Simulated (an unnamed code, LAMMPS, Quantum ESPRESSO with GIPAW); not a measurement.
# From local structure to NMR parameters in Si15H4O28

The model is an amorphous silica with Si-H groups of 47 atoms, Si15H4O28, relaxed by DFT.

| atom | surroundings | further | mean bond (Å) | bridge angle (°) |
| --- | --- | --- | --- | --- |
| Si1 | HSiO3 | next 3 Si | 1.635 | 140 |
| Si2 | Q4 | next 4 Si | 1.634 | 141 |
| Si3 | Q4 | next 4 Si | 1.630 | 137 |
| Si4 | Q4 | next 4 Si | 1.624 | 138 |
| Si5 | HSiO3 | next 3 Si | 1.635 | 144 |
| Si6 | Q4 | next 4 Si | 1.632 | 146 |
| Si7 | Q4 | next 4 Si | 1.634 | 141 |
| Si8 | Q4 | next 4 Si | 1.628 | 144 |
| Si9 | Q4 | next 4 Si | 1.628 | 144 |
| Si10 | Q4 | next 4 Si | 1.629 | 149 |
| Si11 | HHSiO2 | next 2 Si | 1.655 | 128 |
| Si12 | Q4 | next 4 Si | 1.630 | 135 |
| Si13 | Q4 | next 4 Si | 1.627 | 136 |
| Si14 | Q4 | next 4 Si | 1.630 | 134 |
| Si15 | Q4 | next 4 Si | 1.635 | 144 |
| O20 | bridging Si-O-Si | - | 1.624 | 143 |
| O21 | bridging Si-O-Si | - | 1.635 | 147 |
| O22 | bridging Si-O-Si | - | 1.628 | 146 |
| O23 | bridging Si-O-Si | - | 1.631 | 131 |
| O24 | bridging Si-O-Si | - | 1.632 | 132 |
| O25 | bridging Si-O-Si | - | 1.635 | 148 |
| O26 | bridging Si-O-Si | - | 1.629 | 135 |
| O27 | bridging Si-O-Si | - | 1.626 | 138 |
| O28 | bridging Si-O-Si | - | 1.628 | 137 |
| O29 | bridging Si-O-Si | - | 1.615 | 168 |
| O30 | bridging Si-O-Si | - | 1.626 | 149 |
| O31 | bridging Si-O-Si | - | 1.627 | 145 |
| O32 | bridging Si-O-Si | - | 1.633 | 131 |
| O33 | bridging Si-O-Si | - | 1.641 | 135 |
| O34 | bridging Si-O-Si | - | 1.648 | 129 |
| O35 | bridging Si-O-Si | - | 1.638 | 123 |
| O36 | bridging Si-O-Si | - | 1.621 | 123 |
| O37 | bridging Si-O-Si | - | 1.638 | 149 |
| O38 | bridging Si-O-Si | - | 1.632 | 159 |
| O39 | bridging Si-O-Si | - | 1.627 | 155 |
| O40 | bridging Si-O-Si | - | 1.649 | 124 |
| O41 | bridging Si-O-Si | - | 1.638 | 128 |
| O42 | bridging Si-O-Si | - | 1.625 | 159 |
| O43 | bridging Si-O-Si | - | 1.627 | 130 |
| O44 | bridging Si-O-Si | - | 1.620 | 149 |
| O45 | bridging Si-O-Si | - | 1.631 | 148 |
| O46 | bridging Si-O-Si | - | 1.644 | 138 |
| O47 | bridging Si-O-Si | - | 1.632 | 131 |

Estimate the calculated NMR parameters of the sites listed (PBE; shieldings by GIPAW, field gradients by a separate PAW run).

To turn shieldings into shifts, lines fitted to measured solids are used. 17O: δ = (263.5 − σ) / 1.182, zero at liquid water, fitted to 7 measured sites in Al2O3, Li2SO4·H2O, MgO, Na2Si2O5 and SiO2, with a scatter of 5.0 ppm (standard error over the points kept). Those crystals were relaxed in atoms and cell by the unnamed code on the PAW set used for this model (soft_1). The σ that goes into the line is σ_iso plus the shape term of a spherical sample, 6.9 ppm here. No line is used for 1H: its fit to 5 measured sites scatters by 1.0 ppm, over our bar.

σ_iso holds no macroscopic shape term. C_Q is for 17O.

| atom | σ_iso (ppm) | span (ppm) | δ_iso (ppm) | C_Q (MHz) | η_Q |
| --- | --- | --- | --- | --- | --- |
| Si1 | 400.2 | 23.5 | - | - | - |
| Si2 | 431.7 | 24.2 | - | - | - |
| Si3 | 427.0 | 30.5 | - | - | - |
| Si4 | 426.7 | 53.6 | - | - | - |
| Si5 | 402.2 | 35.9 | - | - | - |
| Si6 | 434.6 | 30.4 | - | - | - |
| Si7 | 429.4 | 17.3 | - | - | - |
| Si8 | 433.8 | 37.6 | - | - | - |
| Si9 | 433.7 | 40.8 | - | - | - |
| Si10 | 437.6 | 24.6 | - | - | - |
| Si11 | 356.1 | 16.5 | - | - | - |
| Si12 | 421.8 | 40.6 | - | - | - |
| Si13 | 421.1 | 52.9 | - | - | - |
| Si14 | 421.5 | 21.4 | - | - | - |
| Si15 | 434.3 | 12.0 | - | - | - |
| O20 | 197.8 | - | 49.8 | -6.14 | 0.19 |
| O21 | 191.3 | - | 55.3 | -6.10 | 0.19 |
| O22 | 211.0 | - | 38.6 | -6.53 | 0.19 |
| O23 | 196.8 | - | 50.6 | -5.71 | 0.47 |
| O24 | 200.0 | - | 47.9 | -5.43 | 0.41 |
| O25 | 206.8 | - | 42.2 | -6.51 | 0.10 |
| O26 | 207.6 | - | 41.5 | -6.08 | 0.30 |
| O27 | 196.0 | - | 51.3 | -6.02 | 0.31 |
| O28 | 206.3 | - | 42.6 | -5.97 | 0.27 |
| O29 | 191.4 | - | 55.2 | -6.47 | 0.11 |
| O30 | 203.8 | - | 44.7 | -6.26 | 0.21 |
| O31 | 209.8 | - | 39.6 | -6.30 | 0.21 |
| O32 | 203.2 | - | 45.3 | -5.76 | 0.30 |
| O33 | 206.2 | - | 42.7 | -6.34 | 0.28 |
| O34 | 197.8 | - | 49.8 | -5.46 | 0.38 |
| O35 | 196.0 | - | 51.3 | -5.56 | 0.35 |
| O36 | 205.8 | - | 43.0 | -4.84 | 0.63 |
| O37 | 206.8 | - | 42.1 | -6.71 | 0.10 |
| O38 | 195.7 | - | 51.5 | -6.50 | 0.12 |
| O39 | 191.8 | - | 54.9 | -6.07 | 0.10 |
| O40 | 180.6 | - | 64.4 | -5.38 | 0.26 |
| O41 | 198.8 | - | 49.0 | -5.60 | 0.43 |
| O42 | 209.5 | - | 39.9 | -6.70 | 0.12 |
| O43 | 203.4 | - | 45.1 | -5.51 | 0.44 |
| O44 | 165.8 | - | 76.9 | -5.81 | 0.06 |
| O45 | 212.6 | - | 37.3 | -6.66 | 0.07 |
| O46 | 203.2 | - | 45.2 | -6.45 | 0.17 |
| O47 | 189.1 | - | 57.2 | -5.24 | 0.33 |

Over the 12 sites of class Q4, σ_iso rises with the mean bridging angle, by 1.1 ppm for each degree (correlation +0.97). The shares of structural units belong to this one small cell, cooled at 20 K/ps, and are not those of a real glass. The Si-H groups were made from Si-F groups after the quench, so their surroundings are those of a fluorinated melt. In tests on four oxide crystals this set-up gave field gradients 4 to 9 % above those of a second PAW code at oxygen, and 6 % below at Al in corundum. The response used a single k-point, (¼, ¼, ¼). In tests on three oxide cells of about 25 atoms that left errors of 1 to 3.5 ppm on Si and Al, under 1 ppm on B, Li and H and 5 to 12 ppm on O (r.m.s., against a shifted 2×2×2 mesh); other nuclei were not tested. Spans missed by up to 10 ppm on Si and Al and by tens of ppm on O, so none are given for anions.

Measured cost of this study's runs, whether or not they are used above (PBE, Si15H4O28, 47 atoms), on shared hosts:

| program | run | k-mesh | cutoff | hardware | wall time |
| --- | --- | --- | --- | --- | --- |
| unnamed code | SCF and fields at the nuclei | 2×2×2 | 420 eV | 4 threads of Arm Neoverse V1 | 32 s |

Each time is that of one step. Some steps read the files of earlier runs, which need not all be listed here.

[Hosts, paths, dates, database ids (printed as entryN), source tags and the programs' standing remarks are cut or masked in the printed files.]

[Where a shifted k mesh is named, it is that of the shielding runs; field gradients and relaxations by the unnamed code can have run on the unshifted mesh.]

[This study's Quantum ESPRESSO runs used a patched development version (8.0dev).]
